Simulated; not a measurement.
## Electron–phonon scattering in SiPdW in the AlB2 type

Aim: how strongly do electrons couple to phonons in SiPdW in the AlB2 type, and what resistivity does that give?

Method: DFT PBEsol, scalar-relativistic, plane waves, PAW; PAW set soft_1.

The structure was built from a prototype and need not be the compound's stable phase.

## (1) Starting point

It takes space group P-6m2 (No. 187, hexagonal). Conventional cell: a = 3.815 Å, b = 3.815 Å, c = 4.006 Å, α = 90.00°, β = 90.00°, γ = 120.00°. Nearest to W lie 6 Pd at 2.98 Å and 6 Si at 2.98 Å. Nearest to Si lie 3 Pd at 2.20 Å and 6 W at 2.98 Å. Nearest to Pd lie 3 Si at 2.20 Å and 6 W at 2.98 Å. Farther neighbours are not listed.

## (2) Rough relaxation

Large forces or a large pressure at the start call for a first relaxation with loose thresholds.

Contents of input.yaml:

```yaml
crystal:
  lattice:
    - [3.81509, 0.0, 0.0]
    - [-1.90754, 3.30396, 0.0]
    - [0.0, 0.0, 4.00584]
  atoms:
    - { symbol: W, position: [0.0, 0.0, 0.0] }
    - { symbol: Si, position: [0.33333333, 0.66666667, 0.5] }
    - { symbol: Pd, position: [0.66666667, 0.33333333, 0.5] }
kpoints:
  mp_grid: { grid: [6, 6, 6] }
hamiltonian:
  xc: pbesol
  pseudopotentials: { kind: paw, paw: { folder: soft_1 }, xc_functional: pbe }
scf:
  occupations: { method: gaussian, width: 0.1 }
output:
  forces: true
  stress: true
  eigenvalues: true
relax:
  adjacent_minimum: "off"
  f_tol: 0.05
  max_steps: 80
  cell: { stress_tol: 0.5 }
```

Run with:

```
dft run input.yaml --threads 4 --pin off --max-ram 12288MiB --backend cpu --events-out ev --progress --plain --runs-dir out
```

Numbers of over 12 decimals in the logs are rounded to 6 here.

The log of the run:

```text
The last accepted step is kept in <dir> (removed where the run ends without a failure and the disk answers)
Engine: dft, aarch64-unknown-linux-gnu
Pseudopotentials: kind: paw
Pseudopotential: W, paw, valence charge 14, recommended cutoff 420 eV (normal), soft_1/W.paw
Pseudopotential: Si, paw, valence charge 4, recommended cutoff 420 eV (normal), soft_1/Si.paw
Pseudopotential: Pd, paw, valence charge 18, recommended cutoff 420 eV (normal), soft_1/Pd.paw
Functional definition: PBEsol
  exchange = pbesol_x
  correlation = pbesol_c
Crystal: 3 atoms, lattice volume = 50.493 Å³
Basis set: ecut = 420 eV, 985 PW (Γ), exchange–correlation on 54×54×54 points (8 copies of the dense FFT grid, shifted against one another)
Bands: 22, of which v1, the nominal top of the filled ones, is band 18 counted from 1 (17 counted from 0)
Symmetry: 12 space group operations
Space group: P-6m2 (ITA 187), of the structure as read, at distance tolerance 3.7e-5 Å
k-points: 28 of 216 (time reversal used)
Non-local potential: W, projectors of the file, l = 0: 3, l = 1: 2, l = 2: 2, l = 3: 1
Non-local potential: Si, projectors of the file, l = 0: 2, l = 1: 2, l = 2: 1
Non-local potential: Pd, projectors of the file, l = 0: 2, l = 1: 2, l = 2: 2, l = 3: 1
PAW form: soft (Blöchl's): semilocal exchange-correlation on the pseudo side does not see the compensation charge
PAW frozen core: W, regenerated for the run's functional, and the local potential with it (the file was generated under x = pbe(κ = 0.804, μ = 0.219515), c = pbe(β = 0.066725))
PAW frozen core: Si, regenerated for the run's functional, and the local potential with it (the file was generated under x = pbe(κ = 0.804, μ = 0.219515), c = pbe(β = 0.066725))
PAW frozen core: Pd, regenerated for the run's functional, and the local potential with it (the file was generated under x = pbe(κ = 0.804, μ = 0.219515), c = pbe(β = 0.066725))
PAW one-centre angular grid: W, 590 points (default); XC on 64 Gauss nodes
PAW one-centre angular grid: Si, 110 points (default); XC on 64 Gauss nodes
PAW one-centre angular grid: Pd, 590 points (default); XC on 64 Gauss nodes
Initial density: superposition of atomic densities (chi_scale 0.1, normalization cell, long waves kept (reshape's long-wave potential 0.00 eV rms))
Initial wavefunctions: pseudopotential atomic-orbital guess
Functional: x = pbesol(κ = 0.804, μ = 0.123457), c = pbesol(β = 0.046)
SCF iter   1: F=—  HF=-17788.458765 eV  |F-HF|=—  |Δ(HF+E_count)|=         —  Δρ=1.87e-1  dr2=2.39e1  ethr=3.10e-3  ⟨swp⟩=5.6  Hψ=2802  notcnv=0
preconditioner: auto → Resta (q_TF=auto, 2.579 Å⁻¹)  ε∞=17.0  [insulator: Δε(μ)=0.136 eV  Ē_g=5.838 eV  σ=0.100 eV  W_gap=0.66  n_scr=20 (ndim 8)  ℏωp=23.4 eV  f_vac=0.000  D(μ)=0.17/eV (n_scr^D=0)  ε∞_Penn≈17.0]
SCF iter   2: F=—  HF=-17785.031045 eV  |F-HF|=—  |Δ(HF+E_count)|=    3.43e0  Δρ=6.53e-2  dr2=3.10e0  ethr=3.10e-3  ⟨swp⟩=2.6  Hψ=1484  notcnv=0
SCF iter   3: F=—  HF=-17784.449026 eV  |F-HF|=—  |Δ(HF+E_count)|=   5.82e-1  Δρ=1.56e-2  dr2=1.78e-1  ethr=3.10e-3  ⟨swp⟩=2.0  Hψ=1100  notcnv=0
SCF iter   4: F=—  HF=-17784.411678 eV  |F-HF|=—  |Δ(HF+E_count)|=   3.73e-2  Δρ=2.33e-3  dr2=3.53e-3  ethr=4.95e-4  ⟨swp⟩=2.0  Hψ=916  notcnv=0
SCF iter   5: F=—  HF=-17784.410915 eV  |F-HF|=—  |Δ(HF+E_count)|=   7.62e-4  Δρ=4.31e-4  dr2=1.50e-4  ethr=9.80e-6  ⟨swp⟩=1.9  Hψ=863  notcnv=0
SCF iter   6: F=—  HF=-17784.410870 eV  |F-HF|=—  |Δ(HF+E_count)|=   4.52e-5  Δρ=1.12e-4  dr2=6.63e-6  ethr=4.17e-7  ⟨swp⟩=2.0  Hψ=891  notcnv=0
SCF iter   7: F=—  HF=-17784.410889 eV  |F-HF|=—  |Δ(HF+E_count)|=   1.87e-5  Δρ=1.88e-5  dr2=2.07e-7  ethr=1.84e-8  ⟨swp⟩=2.1  Hψ=848  notcnv=0
SCF iter   8: F=-17784.410889 eV  HF=-17784.410889 eV  |F-HF|=1.05e-9  |Δ(HF+E_count)|=   4.06e-8  Δρ=3.33e-6  dr2=5.17e-9  ethr=2.78e-10  ⟨swp⟩=5.2  Hψ=2587  notcnv=0
SCF 1 converged in 8 iterations: F = -17784.410889 eV  dr2 = 5.17e-9
  greatest PAW one-centre occupation: 0.999 electrons in one spin orbital (limit 2), on the W atom at site 0 (counted from 0), in its partial waves of l = 0
relax step   1: F+E_penalty+E_count = -17784.41088890 eV  Δ(F+E_penalty+E_count) = +0.000e0 eV  max|allowed force component| = 9.869e-17 eV/Å  Δτ_max = 0.0000 Å  P = -13.303 GPa  Ω = 50.493 Å³  (8 SCF iters, dr2 threshold 1.00e-7 eV, accepted)
Crystal: 3 atoms, lattice volume = 47.741 Å³
Basis set: ecut = 420 eV, 913 PW (Γ), exchange–correlation on 54×54×54 points (8 copies of the dense FFT grid, shifted against one another)
Initial density: handed on by an earlier stage of this run
Initial wavefunctions: those handed on with the density
iter 1 solved again at ethr=2.23e-4 eV; its pass at ethr=3.10e-3 eV (dr2=8.01e-2 eV) is discarded
SCF iter   1: F=—  HF=-17784.856954 eV  |F-HF|=—  |Δ(HF+E_count)|=         —  Δρ=1.01e-2  dr2=7.96e-2  ethr=2.23e-4  ⟨swp⟩=1.0  Hψ=3321  notcnv=0
preconditioner: auto → Kerker (q_TF=auto, 2.603 Å⁻¹)  [metal: Δε(μ)=0.020 eV  Ē_g=6.296 eV  σ=0.100 eV  W_gap=0.11  n_scr=20 (ndim 8)  ℏωp=24.0 eV  f_vac=0.000  D(μ)=0.44/eV (n_scr^D=0)]
SCF iter   2: F=—  HF=-17784.846154 eV  |F-HF|=—  |Δ(HF+E_count)|=   1.08e-2  Δρ=4.40e-3  dr2=1.56e-2  ethr=2.21e-4  ⟨swp⟩=1.1  Hψ=619  notcnv=0
SCF iter   3: F=—  HF=-17784.843343 eV  |F-HF|=—  |Δ(HF+E_count)|=   2.81e-3  Δρ=1.10e-3  dr2=8.48e-4  ethr=4.32e-5  ⟨swp⟩=2.0  Hψ=710  notcnv=0
SCF iter   4: F=—  HF=-17784.843184 eV  |F-HF|=—  |Δ(HF+E_count)|=   1.60e-4  Δρ=1.92e-4  dr2=1.51e-5  ethr=2.36e-6  ⟨swp⟩=2.0  Hψ=849  notcnv=0
SCF iter   5: F=—  HF=-17784.843168 eV  |F-HF|=—  |Δ(HF+E_count)|=   1.61e-5  Δρ=3.66e-5  dr2=1.04e-6  ethr=4.21e-8  ⟨swp⟩=2.0  Hψ=886  notcnv=0
SCF iter   6: F=-17784.843167 eV  HF=-17784.843167 eV  |F-HF|=7.76e-9  |Δ(HF+E_count)|=   2.65e-7  Δρ=7.74e-6  dr2=2.85e-8  ethr=8.33e-10  ⟨swp⟩=5.1  Hψ=2507  notcnv=0
SCF 2 converged in 6 iterations: F = -17784.843167 eV  dr2 = 2.85e-8
relax step   2: F+E_penalty+E_count = -17784.84316726 eV  Δ(F+E_penalty+E_count) = -4.323e-1 eV  max|allowed force component| = 1.634e-16 eV/Å  Δτ_max = 0.0000 Å  P = -6.664 GPa  Ω = 47.741 Å³  energy of the carried Pulay correction = +5.185e-4 eV  (6 SCF iters, dr2 threshold 3.00e-7 eV, accepted)
Crystal: 3 atoms, lattice volume = 45.718 Å³
Basis set: ecut = 420 eV, 889 PW (Γ), exchange–correlation on 54×54×54 points (8 copies of the dense FFT grid, shifted against one another)
iter 1 solved again at ethr=1.47e-4 eV; its pass at ethr=3.10e-3 eV (dr2=5.29e-2 eV) is discarded
SCF iter   1: F=—  HF=-17785.167388 eV  |F-HF|=—  |Δ(HF+E_count)|=         —  Δρ=8.43e-3  dr2=5.27e-2  ethr=1.47e-4  ⟨swp⟩=1.0  Hψ=3322  notcnv=0
[...]
SCF iter   6: F=-17785.158396 eV  HF=-17785.158396 eV  |F-HF|=2.94e-9  |Δ(HF+E_count)|=   5.04e-8  Δρ=4.61e-6  dr2=1.00e-8  ethr=8.33e-10  ⟨swp⟩=5.0  Hψ=2394  notcnv=0
SCF 3 converged in 6 iterations: F = -17785.158396 eV  dr2 = 1.00e-8
  greatest PAW one-centre occupation: 0.999 electrons in one spin orbital (limit 2), on the Pd atom at site 2 (counted from 0), in its partial waves of l = 0
relax step   3: F+E_penalty+E_count = -17785.15839602 eV  Δ(F+E_penalty+E_count) = -3.152e-1 eV  max|allowed force component| = 2.035e-16 eV/Å  Δτ_max = 0.0000 Å  P = -1.095 GPa  Ω = 45.718 Å³  energy of the carried Pulay correction = +9.137e-4 eV  (6 SCF iters, dr2 threshold 3.00e-7 eV, accepted)
[...]
relax step   4: F+E_penalty+E_count = -17785.41456094 eV  Δ(F+E_penalty+E_count) = -2.562e-1 eV  max|allowed force component| = 1.357e-16 eV/Å  Δτ_max = 0.0000 Å  P = -0.374 GPa  Ω = 44.791 Å³  energy of the carried Pulay correction = +1.088e-3 eV  (6 SCF iters, dr2 threshold 3.00e-7 eV, accepted)
[...]
relax step   5: F+E_penalty+E_count = -17785.59688019 eV  Δ(F+E_penalty+E_count) = -1.823e-1 eV  max|allowed force component| = 1.727e-16 eV/Å  Δτ_max = 0.0000 Å  P = +1.177 GPa  Ω = 43.759 Å³  energy of the carried Pulay correction = +1.290e-3 eV  (6 SCF iters, dr2 threshold 3.00e-7 eV, accepted)
[...]
relax step   6: F+E_penalty+E_count = -17785.82538048 eV  Δ(F+E_penalty+E_count) = -2.285e-1 eV  max|allowed force component| = 1.110e-16 eV/Å  Δτ_max = 0.0000 Å  P = +0.489 GPa  Ω = 43.127 Å³  energy of the carried Pulay correction = +1.407e-3 eV  (6 SCF iters, dr2 threshold 3.00e-7 eV, accepted)
[...]
relax step   7: F+E_penalty+E_count = -17786.08680904 eV  Δ(F+E_penalty+E_count) = -2.614e-1 eV  max|allowed force component| = 8.018e-17 eV/Å  Δτ_max = 0.0000 Å  P = +3.677 GPa  Ω = 42.003 Å³  energy of the carried Pulay correction = +1.637e-3 eV  (6 SCF iters, dr2 threshold 3.00e-7 eV, accepted)
[...]
relax step   8: F+E_penalty+E_count = -17786.07894932 eV  Δ(F+E_penalty+E_count) = +7.860e-3 eV  max|allowed force component| = 1.573e-16 eV/Å  Δτ_max = 0.0000 Å  P = +0.533 GPa  Ω = 42.381 Å³  energy of the carried Pulay correction = +1.534e-3 eV  (6 SCF iters, dr2 threshold 3.00e-7 eV, rejected (line search))
[...]
relax step   9: F+E_penalty+E_count = -17786.12282309 eV  Δ(F+E_penalty+E_count) = -3.601e-2 eV  max|allowed force component| = 9.869e-17 eV/Å  Δτ_max = 0.0000 Å  P = +0.010 GPa  Ω = 42.486 Å³  energy of the carried Pulay correction = +1.520e-3 eV  (6 SCF iters, accepted)
Basis set: ecut = 420 eV, 831 PW (Γ), exchange–correlation on 60×60×40 points (8 copies of the dense FFT grid, shifted against one another)
Initial wavefunctions: pseudopotential atomic-orbital guess (no wavefunctions were taken with the density)
iter 1 solved again at ethr=6.99e-8 eV; its pass at ethr=3.10e-3 eV (dr2=2.52e-5 eV) is discarded
SCF iter   1: F=—  HF=-17786.124194 eV  |F-HF|=—  |Δ(HF+E_count)|=         —  Δρ=4.89e-4  dr2=8.82e-6  ethr=6.99e-8  ⟨swp⟩=2.6  Hψ=4229  notcnv=0
preconditioner: auto → none  [insulator: Δε(μ)=0.127 eV  Ē_g=6.730 eV  σ=0.100 eV  W_gap=0.58  n_scr=8 (ndim 8)  ℏωp=25.5 eV  f_vac=0.000  D(μ)=1.73/eV (n_scr^D=8)  ε∞_Penn≈15.3]
SCF iter   2: F=—  HF=-17786.124210 eV  |F-HF|=—  |Δ(HF+E_count)|=   1.67e-5  Δρ=2.35e-4  dr2=1.73e-6  ethr=2.45e-8  ⟨swp⟩=2.0  Hψ=1058  notcnv=0
SCF iter   3: F=—  HF=-17786.124214 eV  |F-HF|=—  |Δ(HF+E_count)|=   3.13e-6  Δρ=5.39e-5  dr2=1.72e-7  ethr=4.81e-9  ⟨swp⟩=2.6  Hψ=1013  notcnv=0
iter 4 did not close the SCF: its close was put off for the readings that it lacked (scf_convergence_deferred on its scf_iter line)
SCF iter   4: F=-17786.124214 eV  HF=-17786.124214 eV  |F-HF|=3.88e-9  |Δ(HF+E_count)|=   2.07e-7  Δρ=6.97e-6  dr2=2.60e-9  ethr=4.77e-10  ⟨swp⟩=2.0  Hψ=1056  notcnv=0
iter 5 did not close the SCF: its close was put off for the readings that it lacked (scf_convergence_deferred on its scf_iter line)
SCF iter   5: F=-17786.124214 eV  HF=-17786.124214 eV  |F-HF|=1.09e-11  |Δ(HF+E_count)|=   4.27e-9  Δρ=1.32e-6  dr2=2.44e-10  ethr=7.22e-12  ⟨swp⟩=2.1  Hψ=906  notcnv=0
SCF iter   6: F=-17786.124214 eV  HF=-17786.124214 eV  |F-HF|=0.00e0  |Δ(HF+E_count)|=  1.31e-10  Δρ=2.52e-7  dr2=1.22e-11  ethr=1.00e-12  ⟨swp⟩=2.0  Hψ=1678  notcnv=0
SCF 10 converged in 6 iterations: F = -17786.124214 eV  dr2 = 1.22e-11
relax step  10: F+E_penalty+E_count = -17786.12421374 eV  Δ(F+E_penalty+E_count) = -1.391e-3 eV  max|allowed force component| = 8.018e-17 eV/Å  Δτ_max = 0.0000 Å  P = +0.111 GPa  Ω = 42.486 Å³  stress off target by 3.17e-1 GPa  SCF on the basis re-selected at this cell (its energy is not comparable with the rows above)  (6 SCF iters)
basis re-selected at this cell: Δ(F+E_penalty+E_count) = -1.391e-3 eV, ΔP = +0.102 GPa vs the last step (what re-selecting the basis moved, of the pressure what is left beyond the Pulay correction that the steps carried, after the strain that the cell walked since its last selection, with what the two solves' SCF thresholds leave and, on support functions, any second-order correction that the steps lacked; it is no measure of the basis error at this ecutwfc). The dense FFT grid was sized anew with the basis: this SCF ran on 30×30×20 points, the steps before it on 27×27×27, so part of this shift can come from that change (see relax.cell in the input reference). [rest of the remark cut]
SCF converged after 6 iterations
Free energy (F): -17786.124214 eV
Harris-Foulkes:  -17786.124214 eV  (|F-HF|=0.00e0)
Internal energy: -17786.115566 eV  (E = F + TS)
E sigma→0 (E₀):  -17786.119890 eV
Entropy (-TS):   -0.008648 eV (-2.883 meV/atom)
Fermi energy:    19.407671 eV
--- Per-component energies (eV) ---
  E_band       = -249.231143
  E_kinetic    = 915.147571
  E_local      = -3036.000927  (includes V_loc(G=0)·N_el)
  E_nonlocal   = 370.372954
  E_hartree    = 1274.687784
  E_xc         = -462.348719
  E_vxc        = -457.565146  (∫ρ·V_xc dr)
  E_paw        = -12692.947149  (= ΣΔE_a)
  E_vpaw       = -590.561397  (= ΣTr[D̂ρ^β])
  E_aug_tail   = 0.000422  (compensation charges beyond the density's cutoff)
  E_ewald      = -4155.583445
  E_core_change = 0.555944  (= ΣΔE_core)
  E_smearing   = -0.008648  (= −TS)
  E_closure    = -0.000000  (closes the sum)
  Σ components = -17786.124214   (vs F -17786.124214, Δ=0.00e0)
--- Forces (eV/Å), atoms counted from 1 ---
  atom   1  W     -0.00000000    -0.00000000    -0.00000000
  atom   2  Si    -0.00000000    -0.00000000    -0.00000000
  atom   3  Pd    -0.00000000    -0.00000000    -0.00000000
  max |Σ_I F_I| component: 3.52e-16 eV/Å
--- Stress (GPa, compression-positive) ---
        0.316584       0.000000       0.000000
        0.000000       0.316584       0.000000
        0.000000       0.000000      -0.299315
  P = ⅓ Tr σ = 0.1113 GPa (1.113 kbar)
--- Band table (eV; the first three rows and the last of 28) ---
  k-point 0: bands = [... 14 lower, 16.2508, 16.5151, 16.5151, 20.9777, 21.2277, 21.2277, 22.9677, 22.9677]
  k-point 1: bands = [... 14 lower, 17.0353, 17.3712, 17.3712, 20.0331, 20.0331, 21.2472, 21.9835, 24.7225]
  k-point 2: bands = [... 14 lower, 18.2441, 18.2441, 18.4259, 19.4531, 19.4531, 21.4057, 22.0648, 23.6428]
  k-point 27: bands = [... 14 lower, 16.0700, 17.5167, 17.9508, 18.3518, 20.8817, 20.8846, 21.8483, 22.1695]
--- Relaxed structure (9 steps of the walk, 8 accepted, 1 SCFs on fresh bases) ---
  F+E_penalty+E_count = -17786.12421374 eV   max|allowed force component| = 8.018e-17 eV/Å   (the final SCF, on the basis selected at the relaxed cell)
  cell:  # Å, volume = 42.4864 Å³
    - [4.199282, -3.177458778523166e-6, 0]
    - [-2.099638, 3.636686, 0]
    - [0, 0, 2.782075]
  atoms:
    - { symbol: W, position: [0, 0, 0] }
    - { symbol: Si, position: [0.333333, 0.666667, 0.500000] }
    - { symbol: Pd, position: [0.666667, 0.333333, 0.500000] }
```

It took 10 s on 4 threads of Arm Neoverse V1, shared host; peak memory 0.38 GiB; 35 s of CPU time.

Relaxation path:

```
step  energy less that of the first step (eV)  largest force component (eV/Å)  pressure (GPa)  volume (Å³)
   1                                   0.0000                          0.0000          -13.30        50.49
   2                                  -0.4323                          0.0000           -6.66        47.74
   3                                  -0.7475                          0.0000           -1.10        45.72
   4                                  -1.0037                          0.0000           -0.37        44.79
   5                                  -1.1860                          0.0000            1.18        43.76
   6                                  -1.4145                          0.0000            0.49        43.13
   7                                  -1.6759                          0.0000            3.68        42.00
   8                                  -1.6681                          0.0000            0.53        42.38
   9                                  -1.7119                          0.0000            0.01        42.49
 10*                                  -1.7133                          0.0000            0.11        42.49
```

Relaxation steps marked * repeat the geometry before them on a plane-wave basis chosen anew for their cell, so energy and pressure can jump there. Relaxation step 8 was tried and not accepted.

Forces are held to the 12 operations that the run works with; a distortion that breaks them can't arise in this run.

```
     cell as run  before  after   change
           a (Å)   3.815  4.199  +10.1 %
           b (Å)   3.815  4.199  +10.1 %
           c (Å)   4.006  2.782  -30.5 %
volume (Å³/atom)   16.83  14.16  -15.9 %
```

Final coordinates:

```xyz
3
Lattice="4.1993 0.0000 0.0000 -2.0996 3.6367 0.0000 0.0000 0.0000 2.7821" Properties=species:S:1:pos:R:3 pbc="T T T"
W     0.0000    0.0000    0.0000
Si    0.0000    2.4245    1.3910
Pd    2.0996    1.2122    1.3910
```

Numbers from this step:

```yaml
pressure: 0.1113 GPa
volume_per_atom: 14.16 Å³/atom
metallic_on_mesh: yes
gap_on_the_k_mesh: 0 eV
```

The largest force is now zero by symmetry and the largest stress component 0.32 GPa.

## (3) Relaxation

Lattice constant and positions set the bands and the force constants, so the cell is relaxed first.

input.yaml, the sections that differ from step 2:

```yaml
crystal:
  lattice:
    - [4.1992817694, -3.1775e-06, 0.0]
    - [-2.0996381329, 3.6366862787, 0.0]
    - [0.0, 0.0, 2.7820749554]
  atoms:
    - { symbol: W, position: [0.0, 0.0, 0.0] }
    - { symbol: Si, position: [0.3333333333, 0.6666666667, 0.5] }
    - { symbol: Pd, position: [0.6666666667, 0.3333333333, 0.5] }
kpoints:
  mp_grid: { grid: [9, 9, 10] }
relax:
  adjacent_minimum: "off"
  f_tol: 0.005
  max_steps: 80
  cell: { stress_tol: 0.05 }
# hamiltonian, scf, output: as in step 2
```

The log of the run:

```text
[the first part of the log is left out]
  E_paw        = -12692.983339  (= ΣΔE_a)
  E_vpaw       = -590.628458  (= ΣTr[D̂ρ^β])
  E_aug_tail   = 0.000424  (compensation charges beyond the density's cutoff)
  E_ewald      = -4153.370612
  E_core_change = 0.555944  (= ΣΔE_core)
  E_smearing   = -0.013390  (= −TS)
  E_closure    = 0.000000  (closes the sum)
  Σ components = -17786.114818   (vs F -17786.114818, Δ=0.00e0)
[...]
--- Stress (GPa, compression-positive) ---
        0.003751       0.000000       0.000000
       -0.000000       0.003751       0.000000
        0.000000       0.000000      -0.003362
  P = ⅓ Tr σ = 0.0014 GPa (0.014 kbar)
--- Band table (eV; the first three rows and the last of 72) ---
[...]
--- Relaxed structure (4 steps of the walk, 4 accepted, 1 SCFs on fresh bases) ---
[...]
cell:  # Å, volume = 42.5168 Å³
    - [4.209346, -3.1851180390140227e-6, 0.0]
    - [-2.104670, 3.645402, 0.0]
    - [0.0, 0.0, 2.770771]
  atoms:
    - { symbol: W, position: [0, 0, 0.0] }
    - { symbol: Si, position: [0.333333, 0.666667, 0.5] }
    - { symbol: Pd, position: [0.666667, 0.333333, 0.5] }
```

Run time: 10 s. Hardware: 4 threads; peak memory 0.43 GiB; 38 s of CPU time.

The steps of the relaxation:

```
step  energy less that of the first step (eV)  largest force component (eV/Å)  pressure (GPa)  volume (Å³)
   1                                   0.0000                          0.0000            0.23        42.49
   2                                  -0.0009                          0.0000            0.45        42.44
   3                                  -0.0010                          0.0000           -0.29        42.57
   4                                  -0.0011                          0.0000            0.00        42.52
   5                                  -0.0011                          0.0000            0.00        42.52
```

The log counts 1 steps on a newly chosen plane-wave basis, not all of them marked here; energy and pressure can jump at such steps.

```
conventional cell, symmetrised  before  after  change
                         a (Å)   4.199  4.209  +0.2 %
                         b (Å)   4.199  4.209  +0.2 %
                         c (Å)   2.782  2.771  -0.4 %
              volume (Å³/atom)   14.16  14.17  +0.1 %
```

The relaxed structure:

```xyz
3
Lattice="4.2093 0.0000 0.0000 -2.1047 3.6454 0.0000 0.0000 0.0000 2.7708" Properties=species:S:1:pos:R:3 pbc="T T T"
W     0.0000    0.0000    0.0000
Si    0.0000    2.4303    1.3854
Pd    2.1047    1.2151    1.3854
```

This step gave:

* pressure: 0.001380 GPa
* volume per atom: 14.17 Å³/atom

The largest force is now zero by symmetry and the largest stress component 0.0038 GPa.

(Continued in part 2 of 4.)

[Logs are printed without paths, hosts, clocks, repeated set-up lines and the standing remarks that a program may print on its own settings, such as how far it seeks lower states.]

[Hosts, paths, dates, database ids (printed as entryN), source tags and the programs' standing remarks are cut or masked in the printed files.]
